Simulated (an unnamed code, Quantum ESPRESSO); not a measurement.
**The valence band of MoS2 as photoemission sees it**

Aim: the valence spectrum of MoS2 from He I to hard X-rays, and which orbitals make each feature.

Main program and level: the unnamed code and Quantum ESPRESSO 7.5; DFT, LDA, plane-wave PAW, default files, scalar-relativistic, in the first sound run; inputs show where later runs differ.

## Step 1: Set-up

It takes space group R3m (No. 160, trigonal). Conventional cell: a = 3.160 Å, b = 3.160 Å, c = 18.450 Å, α = 90.00°, β = 90.00°, γ = 120.00°. Nearest to Mo lie 6 S at 2.39 Å. S has 3 Mo at 2.39 Å nearest. Nearest to S lie 3 Mo at 2.39 Å. Farther neighbours and most contacts between anions are not listed.

Structure file:

```cif
data_structure
_symmetry_space_group_name_H-M 'P 1'
_symmetry_Int_Tables_number 1
_cell_length_a 6.4149
_cell_length_b 6.4149
_cell_length_c 6.4149
_cell_angle_alpha 28.517
_cell_angle_beta 28.517
_cell_angle_gamma 28.517
_cell_volume 53.18
loop_
_atom_site_label
_atom_site_type_symbol
_atom_site_fract_x
_atom_site_fract_y
_atom_site_fract_z
_atom_site_occupancy
Mo1 Mo 0.00000 0.00000 0.00000 1
S2 S 0.41700 0.41700 0.41700 1
S3 S 0.25000 0.25000 0.25000 1
```

## Step 2: The base run

First the ground state, then the DOS by atom and shell, which the cross sections turn into spectra. The DOS is taken on a denser mesh than the density.

File input.yaml:

```yaml
crystal:
  lattice:
    - [1.58, 0.9122134253, 6.15]
    - [-1.58, 0.9122134253, 6.15]
    - [0.0, -1.8244268506, 6.15]
  atoms:
    - { symbol: Mo, position: [0.0, 0.0, 0.0] }
    - { symbol: S, position: [0.417, 0.417, 0.417] }
    - { symbol: S, position: [0.25, 0.25, 0.25] }
kpoints:
  mp_grid: { grid: [10, 10, 10] }
  band_path:
    path:
      - [[0.0, 0.0, 0.0], [0.5, 0.5, 0.5], [0.818666, 0.181334, 0.5]]
      - [[0.5, -0.181334, 0.181334], [0.5, 0.0, 0.0], [0.0, 0.0, 0.0], [0.340667, -0.340667, 0.0]]
      - [[0.659333, 0.0, 0.340667], [0.5, 0.0, 0.5], [0.0, 0.0, 0.0]]
    npoints: 12
scf:
  occupations: { method: fermi_dirac, width: 0.02 }
  n_extra_bands: 10
hamiltonian:
  xc: lda
  pseudopotentials: { kind: paw }
output:
  forces: true
  stress: true
  dos:
    projected: true
    de: 0.05
    e_range: [-30, 12]
    nscf_kmesh: { grid: [18, 18, 18] }
  fatbands: true
```

Command:

```
$ dft run input.yaml --threads 2 --pin off --max-ram 6144MiB --backend cpu --events-out ev --progress --plain --runs-dir out
```

Numbers of over 12 decimals in the logs are rounded to 6 here.

The program printed:

```text
basis.fft_grid_basis auto: the FFT boxes are laid along the combinations [[1, 0, -1], [0, 1, -1], [0, 0, 1]] of the cell's own vectors, 3.160, 3.160 and 6.415 Å long. The dense box has 24×24×45 points. Along the cell's own vectors, as sized, it would have 45×45×45, 3.52 times as many. Of the 6 symmetry operations that the crystal satisfies within crystal.symmetry.tolerance (time reversal apart; of a slab, those that  [...]
scf.n_extra_bands = 10 over 13 filled bands (N_el = 26.0): the run solves 23 bands
Engine: dft, aarch64-unknown-linux-gnu
Pseudopotentials: kind: paw
Pseudopotential: Mo, paw, valence charge 14, recommended cutoff 420 eV (normal), Mo.paw
Pseudopotential: S, paw, valence charge 6, recommended cutoff 420 eV (normal), S.paw
Functional definition: SPW92
  exchange = slater_x
  correlation = pw_c
Crystal: 3 atoms, lattice volume = 53.184 Å³
Basis set: ecut = 420 eV, 1011 PW (Γ), FFT grids on a1−a3, a2−a3, a3
Bands: 23, of which v1, the nominal top of the filled ones, is band 13 counted from 1 (12 counted from 0)
Symmetry: 6 space group operations
Space group: R3m (ITA 160), of the structure as read, at distance tolerance 3.8e-5 Å
k-points: 116 of 1000 (time reversal used)
Non-local potential: Mo, projectors of the file, l = 0: 3, l = 1: 2, l = 2: 2, l = 3: 1
Non-local potential: S, projectors of the file, l = 0: 2, l = 1: 2, l = 2: 2
PAW form: soft (Blöchl's): semilocal exchange-correlation on the pseudo side does not see the compensation charge
PAW frozen core: Mo, regenerated for the run's functional, and the local potential with it (the file was generated under x = pbe(κ = 0.804, μ = 0.219515), c = pbe(β = 0.066725))
PAW frozen core: S, regenerated for the run's functional, and the local potential with it (the file was generated under x = pbe(κ = 0.804, μ = 0.219515), c = pbe(β = 0.066725))
PAW one-centre angular grid: Mo, 590 points (default); XC on 64 Gauss nodes
PAW one-centre angular grid: S, 110 points (default); XC on 64 Gauss nodes
Initial density: superposition of atomic densities (neutral atoms: chi_scale 0, normalization atom), corrected by the library's trained network
Initial wavefunctions: pseudopotential atomic-orbital guess
Functional: x = slater, c = lda
SCF iter   1: F=—  HF=-6584.870599 eV  |F-HF|=—  |Δ(HF+E_count)|=         —  Δρ=7.69e-3  dr2=1.62e-2  ethr=1.77e-3  ⟨swp⟩=6.1  Hψ=14726  notcnv=0  defer=15
preconditioner: auto → none  [insulator: Δε(μ)=0.874 eV  Ē_g=12.204 eV  σ=0.020 eV  W_gap=1.00  n_scr=16 (ndim 8)  ℏωp=21.6 eV  f_vac=0.016  D(μ)=0.00/eV (n_scr^D=0)  ε∞_Penn≈4.1]
SCF iter   2: F=—  HF=-6584.874545 eV  |F-HF|=—  |Δ(HF+E_count)|=   3.95e-3  Δρ=5.69e-3  dr2=3.19e-2  ethr=6.23e-5  ⟨swp⟩=2.9  Hψ=5062  notcnv=0  defer=662
SCF iter   3: F=—  HF=-6584.872246 eV  |F-HF|=—  |Δ(HF+E_count)|=   2.30e-3  Δρ=3.91e-3  dr2=1.51e-2  ethr=6.23e-5  ⟨swp⟩=2.1  Hψ=3334  notcnv=0  defer=662
SCF iter   4: F=—  HF=-6584.870732 eV  |F-HF|=—  |Δ(HF+E_count)|=   1.51e-3  Δρ=1.76e-3  dr2=2.27e-3  ethr=5.82e-5  ⟨swp⟩=1.9  Hψ=2248  notcnv=0  defer=662
SCF iter   5: F=—  HF=-6584.870483 eV  |F-HF|=—  |Δ(HF+E_count)|=   2.49e-4  Δρ=4.33e-4  dr2=1.13e-4  ethr=8.73e-6  ⟨swp⟩=1.3  Hψ=2041  notcnv=0  defer=662
SCF iter   6: F=—  HF=-6584.870475 eV  |F-HF|=—  |Δ(HF+E_count)|=   7.46e-6  Δρ=1.27e-4  dr2=4.95e-6  ethr=4.36e-7  ⟨swp⟩=2.3  Hψ=2643  notcnv=0  defer=662
SCF iter   7: F=—  HF=-6584.870475 eV  |F-HF|=—  |Δ(HF+E_count)|=   8.57e-8  Δρ=4.61e-5  dr2=3.12e-6  ethr=1.90e-8  ⟨swp⟩=2.0  Hψ=3047  notcnv=0  defer=662
SCF iter   8: F=—  HF=-6584.870475 eV  |F-HF|=—  |Δ(HF+E_count)|=   4.37e-7  Δρ=2.02e-5  dr2=6.03e-7  ethr=1.20e-8  ⟨swp⟩=1.0  Hψ=2013  notcnv=0  defer=662
SCF iter   9: F=-6584.870475 eV  HF=-6584.870475 eV  |F-HF|=1.02e-8  |Δ(HF+E_count)|=   1.05e-7  Δρ=2.84e-6  dr2=1.18e-8  ethr=3.85e-10  ⟨swp⟩=8.2  Hψ=13359  notcnv=0
SCF 1 converged in 9 iterations: F = -6584.870475 eV  dr2 = 1.18e-8
  greatest PAW one-centre occupation: 0.999 electrons in one spin orbital (limit 2), on the Mo atom at site 0 (counted from 0), in its partial waves of l = 0
NSCF: frozen V_eff on 87 k-points
NSCF: frozen V_eff on 580 k-points
SCF converged after 9 iterations
Free energy (F): -6584.870475 eV
Harris-Foulkes:  -6584.870475 eV  (|F-HF|=1.02e-8)
Internal energy: -6584.870475 eV  (E = F + TS)
E sigma→0 (E₀):  -6584.870475 eV
Fermi energy:    11.287863 eV
--- Per-component energies (eV) ---
  E_band       = -159.492196
  E_kinetic    = 658.276462
  E_local      = -1997.374012  (includes V_loc(G=0)·N_el)
  E_nonlocal   = 206.313963
  E_hartree    = 768.664731
  E_xc         = -376.325362
  E_vxc        = -405.934161  (∫ρ·V_xc dr)
  E_paw        = -4226.802890  (= ΣΔE_a)
  E_vpaw       = -158.099354  (= ΣTr[D̂ρ^β])
  E_aug_tail   = 0.000021  (compensation charges beyond the density's cutoff)
  E_ewald      = -1618.402598
  E_core_change = 0.779211  (= ΣΔE_core)
  E_smearing   = -0.000000  (= −TS)
  E_closure    = 0.000000  (closes the sum)
  Σ components = -6584.870475   (vs F -6584.870475, Δ=0.00e0)
--- Forces (eV/Å), atoms counted from 1 ---
  atom   1  Mo     0.00000000     0.00000000     0.08322545
  atom   2  S     -0.00000000     0.00000000    -0.00232400
  atom   3  S     -0.00000000    -0.00000000    -0.08088422
  max |Σ_I F_I| component: 1.72e-5 eV/Å
--- Stress (GPa, compression-positive) ---
       -3.261448       0.000000      -0.000000
        0.000000      -3.261448       0.000000
        0.000000       0.000000      -0.757104
  P = ⅓ Tr σ = -2.4267 GPa (-24.267 kbar)
--- Band table (eV; the first three rows and the last of 116) ---
  k-point 0: bands = [... 9 lower, 8.5041, 8.5041, 9.5953, 9.6489, 12.8593, 12.8593, 13.2966, 13.2966, ... 6 higher]
  k-point 1: bands = [... 9 lower, 7.9852, 8.2653, 9.5652, 9.8573, 12.7476, 12.8190, 13.0797, 13.1688, ... 6 higher]
  k-point 2: bands = [... 9 lower, 7.7483, 7.9721, 9.4015, 9.5918, 12.1179, 12.7760, 13.0772, 13.6410, ... 6 higher]
  k-point 115: bands = [... 9 lower, 7.3484, 8.5312, 8.5312, 10.8667, 12.9565, 12.9565, 13.1611, 13.1611, ... 6 higher]
```

Wall time 36 s (2 threads of Arm Neoverse V1, shared host); peak memory 0.55 GiB; 72 s of CPU time.

Numbers from this step:

```yaml
free_energy: -6584.8705 eV
fermi_energy: 11.29 eV
symmetry_operations: 6
pressure: -2.427 GPa
gap_on_the_k_mesh: 0.8759 eV
zero_of_energy: valence-band maximum
share_of_occupied_states_in_no_projected_shell: 0.011 of the occupied states in the window
gap_on_the_path: 0.855 eV
least_direct_gap_on_the_path: 1.707 eV
valence_top_on_path: 0 eV
```

The electronic bands at the labelled points (eV, zero at the valence-band maximum; v1 is the highest filled band, c1 the lowest empty one):

| point | v4 | v3 | v2 | v1 | c1 | c2 | c3 | c4 |
| --- | --- | --- | --- | --- | --- | --- | --- | --- |
| Γ | -2.36 | -2.36 | -1.27 | -1.22 | 1.99 | 1.99 | 2.43 | 2.43 |
| halfway | -2.66 | -2.35 | -2.35 | -0.29 | 2.03 | 2.03 | 2.37 | 2.37 |
| T | -3.52 | -2.34 | -2.34 | 0.00 | 2.09 | 2.09 | 2.29 | 2.29 |
| halfway | -4.10 | -2.83 | -1.94 | -1.56 | 1.41 | 1.74 | 2.15 | 3.51 |
| H2 | -4.40 | -3.81 | -2.81 | -0.84 | 0.93 | 2.22 | 2.97 | 4.18 |
| jump to H0 | -4.40 | -3.81 | -2.81 | -0.84 | 0.93 | 2.22 | 2.97 | 4.18 |
| halfway | -3.87 | -3.18 | -2.55 | -1.15 | 1.32 | 2.23 | 2.60 | 3.93 |
| L | -4.09 | -2.35 | -1.67 | -1.53 | 1.54 | 1.96 | 3.38 | 3.46 |
| halfway | -3.38 | -2.61 | -1.68 | -1.55 | 1.16 | 1.75 | 2.52 | 3.01 |
| Γ | -2.36 | -2.36 | -1.27 | -1.22 | 1.99 | 1.99 | 2.43 | 2.43 |
| halfway | -3.81 | -2.79 | -1.60 | -1.55 | 0.85 | 1.74 | 2.23 | 3.62 |
| S0 | -4.41 | -3.73 | -2.87 | -0.82 | 0.90 | 2.22 | 2.95 | 4.19 |
| jump to S2 | -4.41 | -3.73 | -2.87 | -0.82 | 0.90 | 2.22 | 2.95 | 4.19 |
| halfway | -4.09 | -3.25 | -2.76 | -1.09 | 1.44 | 2.36 | 2.96 | 3.53 |
| F | -4.02 | -2.93 | -1.85 | -1.34 | 1.49 | 2.08 | 2.91 | 3.89 |
| halfway | -3.34 | -2.65 | -2.00 | -1.41 | 1.30 | 1.60 | 2.48 | 3.17 |
| Γ | -2.36 | -2.36 | -1.27 | -1.22 | 1.99 | 1.99 | 2.43 | 2.43 |

Of the projections kept (Mo s, Mo d, S s, S p, not projected), the largest for each band there; the rest of the weight can lie on other orbitals:

| point | v4 | v3 | v2 | v1 | c1 | c2 | c3 | c4 |
| --- | --- | --- | --- | --- | --- | --- | --- | --- |
| Γ | Mo d 0.57 | Mo d 0.57 | S p 0.65 | S p 0.65 | S p 0.57 | S p 0.57 | S p 0.67 | S p 0.67 |
| T | Mo d 0.67 | Mo d 0.58 | Mo d 0.58 | Mo d 0.56 | S p 0.58 | S p 0.58 | S p 0.67 | S p 0.67 |
| H2 | S p 0.64 | S p 0.88 | S p 0.71 | Mo d 0.79 | Mo d 0.79 | Mo d 0.47 | Mo d 0.58 | Mo d 0.53 |
| H0 | S p 0.64 | S p 0.88 | S p 0.71 | Mo d 0.79 | Mo d 0.79 | Mo d 0.47 | Mo d 0.58 | Mo d 0.53 |
| L | Mo d 0.52 | S p 0.78 | S p 0.89 | Mo d 0.52 | Mo d 0.91 | Mo d 0.74 | Mo d 0.42 | S p 0.51 |
| Γ | Mo d 0.57 | Mo d 0.57 | S p 0.65 | S p 0.65 | S p 0.57 | S p 0.57 | S p 0.67 | S p 0.67 |

The DOS has structure finer than the step of the table below, so its rows give means over 1 eV, whole bins alone (the curve runs from -16.6 to 9.73 eV). Peaks (eV: height): total -12.9: 5.21, -4.0: 4.55, 1.5: 4.80, 2.1: 5.20; S 3p -6.3: 2.37, -4.7: 2.46, -4.0: 2.72, -2.8: 2.45; Mo 4d -4.1: 1.67, -1.6: 2.42, 1.5: 3.47, 2.1: 2.82; S 3s -12.9: 4.15; Mo 5p* 8.4: 2.50, 9.6: 3.53.

* holds the states left over by the projection beside any projected weight of its own. DOS against E, zero at the valence-band maximum; means over each step; values in states/eV/cell:

| E (eV) | total | S 3p | Mo 4d | S 3s | Mo 5p* | Mo 5s |
| --- | --- | --- | --- | --- | --- | --- |
| -16 | 0 | 0 | 0 | 0 | 0 | 0 |
| -15 | 0.236 | 0.00594 | 0.00164 | 0.134 | 9.5e-4 | 0.0932 |
| -14 | 0.777 | 0.0337 | 0.0283 | 0.548 | 0.00906 | 0.157 |
| -13 | 2.99 | 0.0763 | 0.408 | 2.40 | 0.0288 | 0.0654 |
| -12 | 0 | 0 | 0 | 0 | 0 | 0 |
| -11 | 0 | 0 | 0 | 0 | 0 | 0 |
| -10 | 0 | 0 | 0 | 0 | 0 | 0 |
| -9 | 0 | 0 | 0 | 0 | 0 | 0 |
| -8 | 0 | 0 | 0 | 0 | 0 | 0 |
| -7 | 0.354 | 0.231 | 0.0853 | 0.0120 | 0.00528 | 0.0200 |
| -6 | 2.52 | 1.56 | 0.797 | 0.0520 | 0.0380 | 0.0679 |
| -5 | 2.15 | 1.32 | 0.589 | 0.137 | 0.0414 | 0.0579 |
| -4 | 2.73 | 1.64 | 0.939 | 0.0813 | 0.0472 | 0.0275 |
| -3 | 2.35 | 1.44 | 0.801 | 0.0462 | 0.0506 | 0.00881 |
| -2 | 2.47 | 1.61 | 0.733 | 0.0573 | 0.0571 | 0.0147 |
| -1 | 1.37 | 0.504 | 0.804 | 0.0243 | 0.0302 | 0.00991 |
| 0 | 0.0612 | 0.0245 | 0.0324 | 0.00312 | 8.1e-4 | 3.2e-4 |
| 1 | 1.30 | 0.366 | 0.853 | 0.0210 | 0.0435 | 0.0160 |
| 2 | 3.74 | 1.31 | 2.17 | 0.0842 | 0.147 | 0.0400 |
| 3 | 1.72 | 0.730 | 0.811 | 0.0599 | 0.117 | 0.00551 |
| 4 | 1.23 | 0.528 | 0.567 | 0.0732 | 0.0616 | 0.00410 |
| 5 | 0.116 | 0.00706 | 0.00456 | 0.00261 | 0.0622 | 0.0391 |
| 6 | 0.820 | 0.0555 | 0.0260 | 0.0357 | 0.492 | 0.211 |
| 7 | 1.37 | 0.0859 | 0.0322 | 0.0645 | 0.935 | 0.252 |
| 8 | 2.25 | 0.0958 | 0.0492 | 0.0476 | 1.83 | 0.225 |
| 9 | 2.19 | 0.0616 | 0.0454 | 0.0256 | 1.95 | 0.109 |

This run's widths, added to any smearing of the DOS itself: Gaussian 0.2 eV, Lorentzian 0.1 eV plus 0.08 an eV of depth. Table of intensity by binding energy, zero at the valence-band maximum; values in % of the maximum within 13 eV:

| binding energy (eV) | 21.2 eV | 40.8 eV | 60 eV | 1486.7 eV | 8047.8 eV |
| --- | --- | --- | --- | --- | --- |
| -1 | 1.37 | 1.34 | 1.74 | 1.66 | 0.669 |
| 0 | 4.34 | 4.26 | 4.86 | 4.77 | 1.64 |
| 1 | 51.0 | 51.5 | 48.8 | 50.7 | 14.1 |
| 2 | 51.0 | 42.9 | 74.2 | 57.3 | 17.5 |
| 3 | 61.0 | 56.1 | 74.7 | 64.8 | 18.9 |
| 4 | 79.9 | 73.5 | 99.1 | 86.9 | 27.4 |
| 5 | 49.2 | 44.6 | 66.7 | 58.3 | 22.4 |
| 6 | 54.0 | 49.1 | 69.2 | 59.5 | 19.7 |
| 7 | 13.2 | 12.0 | 18.0 | 15.8 | 6.25 |
| 8 | 3.08 | 3.17 | 4.88 | 4.93 | 2.80 |
| 9 | 1.48 | 1.94 | 3.26 | 3.96 | 3.06 |
| 10 | 0.899 | 1.86 | 3.48 | 5.01 | 4.66 |
| 11 | 0.611 | 2.83 | 5.74 | 9.22 | 9.38 |
| 12 | - | 8.07 | 16.8 | 28.5 | 29.8 |
| 13 | - | 25.0 | 54.5 | 93.6 | 99.7 |
| 14 | - | 10.3 | 25.9 | 45.2 | 51.1 |
| 15 | - | 3.69 | 9.77 | 17.2 | 20.2 |
| 16 | - | 1.52 | 3.71 | 6.35 | 7.19 |

Maxima picked by a test of local sharpness, so broad peaks and shoulders can be missing; peaks within 0.45 eV of a curve's cut are left out. Valence peaks, by row:

| photon energy (eV) | binding energy (eV) | height (% of the maximum within 13 eV) | main shell | its share (%) |
| --- | --- | --- | --- | --- |
| 21.2 | 6.043 | 54.36 | Mo 4d | 70.5 |
| 21.2 | 4.593 | 65.08 | Mo 4d | 69.41 |
| 21.2 | 3.993 | 80.67 | Mo 4d | 72.55 |
| 21.2 | 2.743 | 72.37 | Mo 4d | 68.2 |
| 21.2 | 1.493 | 100 | Mo 4d | 85.64 |
| 40.8 | 12.99 | 25.15 | Mo 4d | 54.48 |
| 40.8 | 6.043 | 49.38 | Mo 4d | 84.59 |
| 40.8 | 4.593 | 59.47 | Mo 4d | 82.72 |
| 40.8 | 3.993 | 74.27 | Mo 4d | 85.78 |
| 40.8 | 2.743 | 64.52 | Mo 4d | 83.27 |
| 40.8 | 1.493 | 100 | Mo 4d | 93.17 |
| 60 | 13.04 | 54.72 | S 3s | 80.61 |
| 60 | 6.043 | 69.46 | S 3p | 58.18 |
| 60 | 4.643 | 87.98 | S 3p | 57.27 |
| 60 | 3.993 | 100 | S 3p | 55.81 |
| 60 | 2.643 | 96.74 | S 3p | 63.04 |
| 60 | 1.543 | 98.22 | Mo 4d | 60.13 |
| 1487 | 13.04 | 94.03 | S 3s | 86.16 |
| 1487 | 6.043 | 59.76 | Mo 4d | 58.19 |
| 1487 | 4.643 | 78.17 | Mo 4d | 52.19 |
| 1487 | 3.993 | 87.61 | Mo 4d | 60.53 |
| 1487 | 2.693 | 79.64 | Mo 4d | 55.07 |
| 1487 | 1.493 | 100 | Mo 4d | 77.56 |
| 8048 | 13.04 | 100.3 | S 3s | 94.75 |
| 8048 | 6.043 | 19.8 | Mo 4d | 40.73 |
| 8048 | 4.643 | 31.45 | S 3s | 39.38 |
| 8048 | 4.043 | 27.61 | Mo 4d | 43.83 |
| 8048 | 2.643 | 24.62 | Mo 4d | 40.05 |
| 8048 | 1.543 | 28.14 | Mo 4d | 63.02 |

Shapes are the site's partial DOS without matrix elements, which overweights lines from ligand s bands. Table of intensity by emission energy less the core level's binding energy, zero at the valence-band maximum; read off at these points; values in % of the unpolarised maximum:

| emission energy less the core level's binding energy (eV) | Mo L-beta2 | S K-beta | S K-beta, E along x | S K-beta, E along y | S K-beta, E along z | S L2,3 |
| --- | --- | --- | --- | --- | --- | --- |
| -16.50 | 3.75 | 0.745 | 0.710 | 0.710 | 0.814 | 4.55 |
| -16.00 | 4.56 | 0.888 | 0.837 | 0.837 | 0.991 | 6.68 |
| -15.50 | 5.69 | 1.11 | 1.03 | 1.03 | 1.27 | 10.8 |
| -15.00 | 7.32 | 1.46 | 1.33 | 1.33 | 1.71 | 18.7 |
| -14.50 | 9.62 | 1.95 | 1.78 | 1.78 | 2.30 | 31.1 |
| -14.00 | 12.6 | 2.56 | 2.34 | 2.34 | 3.01 | 50.8 |
| -13.50 | 15.8 | 3.13 | 2.84 | 2.84 | 3.71 | 81.6 |
| -13.00 | 17.6 | 3.24 | 2.90 | 2.90 | 3.90 | 99.3 |
| -12.50 | 16.7 | 2.76 | 2.49 | 2.49 | 3.29 | 67.8 |
| -12.00 | 14.2 | 2.30 | 2.15 | 2.15 | 2.59 | 31.5 |
| -11.50 | 11.9 | 2.15 | 2.08 | 2.08 | 2.29 | 15.7 |
| -11.00 | 10.5 | 2.24 | 2.22 | 2.22 | 2.29 | 9.24 |
| -10.50 | 9.94 | 2.50 | 2.52 | 2.52 | 2.48 | 6.08 |
| -10.00 | 10.2 | 2.94 | 2.98 | 2.98 | 2.85 | 4.33 |
| -9.50 | 11.2 | 3.60 | 3.68 | 3.68 | 3.44 | 3.26 |
| -9.00 | 13.0 | 4.61 | 4.74 | 4.74 | 4.34 | 2.57 |
| -8.50 | 16.0 | 6.24 | 6.46 | 6.46 | 5.79 | 2.12 |
| -8.00 | 20.8 | 9.15 | 9.54 | 9.54 | 8.39 | 1.85 |
| -7.50 | 28.5 | 15.2 | 15.9 | 15.9 | 13.8 | 1.80 |
| -7.00 | 40.1 | 29.0 | 30.7 | 30.7 | 25.4 | 2.32 |
| -6.50 | 54.1 | 52.0 | 56.3 | 56.3 | 43.4 | 3.63 |
| -6.00 | 66.2 | 67.7 | 74.4 | 74.4 | 54.2 | 4.51 |
| -5.50 | 74.7 | 69.1 | 73.2 | 73.2 | 60.8 | 5.12 |
| -5.00 | 83.4 | 77.6 | 73.1 | 73.1 | 86.6 | 9.16 |
| -4.50 | 92.7 | 89.5 | 84.1 | 84.1 | 100 | 11.8 |
| -4.00 | 98.8 | 92.7 | 97.2 | 97.2 | 83.6 | 7.24 |
| -3.87 | 99.5 | 91.4 | 97.6 | 97.6 | 78.8 | 6.23 |
| -3.67 | 100.0 | 87.5 | 94.9 | 94.9 | 72.7 | 4.83 |
| -3.50 | 99.9 | 84.3 | 91.4 | 91.4 | 70.2 | 3.90 |
| -3.00 | 98.4 | 88.4 | 89.0 | 89.0 | 87.2 | 4.03 |
| -2.50 | 96.5 | 99.8 | 88.5 | 88.5 | 122 | 6.23 |
| -2.00 | 96.4 | 88.2 | 72.7 | 72.7 | 119 | 4.39 |
| -1.50 | 94.0 | 64.8 | 51.1 | 51.1 | 92.3 | 3.97 |
| -1.00 | 78.7 | 39.0 | 30.3 | 30.3 | 56.3 | 2.30 |
| -0.50 | 55.7 | 19.7 | 14.7 | 14.7 | 29.6 | 1.30 |
| 0.00 | 36.9 | 10.4 | 8.05 | 8.05 | 15.1 | 0.612 |
| 0.50 | 24.9 | 6.33 | 5.30 | 5.30 | 8.38 | 0.352 |
| 1.00 | 17.7 | 4.46 | 3.89 | 3.89 | 5.60 | 0.300 |

Sums over each group's atoms; left-over states aren't shared out by site. Site centres, by row:

| group | element | shell | occupied states | centre of occupied part (eV) | centre up to the window's top (eV) |
| --- | --- | --- | --- | --- | --- |
| Mo1 | Mo | 5s | 0.5229 | -10.42 | 0.7877 |
| Mo1 | Mo | 4d | 5.219 | -4.289 | -1.134 |
| S2 | S | 3s | 1.75 | -12.15 | -10.34 |
| S2 | S | 3p | 4.224 | -3.97 | -2.036 |
| S3 | S | 3s | 1.748 | -12.15 | -10.32 |
| S3 | S | 3p | 4.22 | -3.976 | -2.029 |

Recipe: projected DOS times atomic cross section and asymmetry factor (unpolarised light, 54.7° from the beam), occupied states only, Fermi edge at 300 K, a Lorentzian width of 0.1 eV growing by 0.08 eV per eV of binding energy, and a resolution of 0.2 eV. Curves are cut 10 eV under the photon energy, above any shell that the free atom's threshold puts out of reach, or at the lower edge of the window: 11.2 eV at 21.2 eV, 16.6 eV at 40.8 eV, 16.6 eV at 60 eV, 16.6 eV at 1486.7 eV and 16.6 eV at 8047.8 eV. A star in tables and legends marks shells that hold the states left over by the projection (1.1 % of the filled ones), a stand-in for orbitals that the files don't project on. Matrix elements of the solid and inelastic losses aren't modelled, nor non-dipole terms, which matter above 3 keV.

Share of each shell in the spectrum's area (%), by photon energy:

| shell | 21.2 eV | 40.8 eV | 60 eV | 1486.7 eV | 8047.8 eV |
| --- | --- | --- | --- | --- | --- |
| Mo 5s | 0.0 | 0.1 | 0.3 | 1.1 | 5.2 |
| Mo 4d | 72.7 | 81.2 | 35.5 | 43.5 | 17.2 |
| S 3s | 0.0 | 7.2 | 19.5 | 33.8 | 67.8 |
| S 3p | 27.2 | 11.4 | 44.6 | 21.4 | 9.3 |

Cross sections used, in Mb an electron:

| shell | 21.2 eV | 40.8 eV | 60 eV | 1486.7 eV | 8047.8 eV |
| --- | --- | --- | --- | --- | --- |
| Mo 5s | 0.022 | 0.027 | 0.023 | 2.2e-4 | 7.6e-6 |
| Mo 4d | 5.0 | 1.6 | 0.24 | 8.4e-4 | 2.5e-6 |
| S 3s | - | 0.21 | 0.19 | 9.8e-4 | 1.5e-5 |
| S 3p | 1.1 | 0.14 | 0.18 | 2.5e-4 | 8.4e-7 |

At this level the gap is 0.85 eV on the path.

(Continued in part 2 of 7.)

[Logs are printed without paths, hosts, clocks, repeated set-up lines and the standing remarks that a program may print on its own settings, such as how far it seeks lower states.]

[Hosts, paths, dates, database ids (printed as entryN), source tags and the programs' standing remarks are cut or masked in the printed files.]

[Maps of the electrostatic potential energy from the unnamed code leave out the sawtooth potential of an applied field or a dipole correction, so their vacuum need not be flat; work functions include it.]

[Peak lists hold at most the 14 tallest peaks of each spectrum; further lines can be left out.]
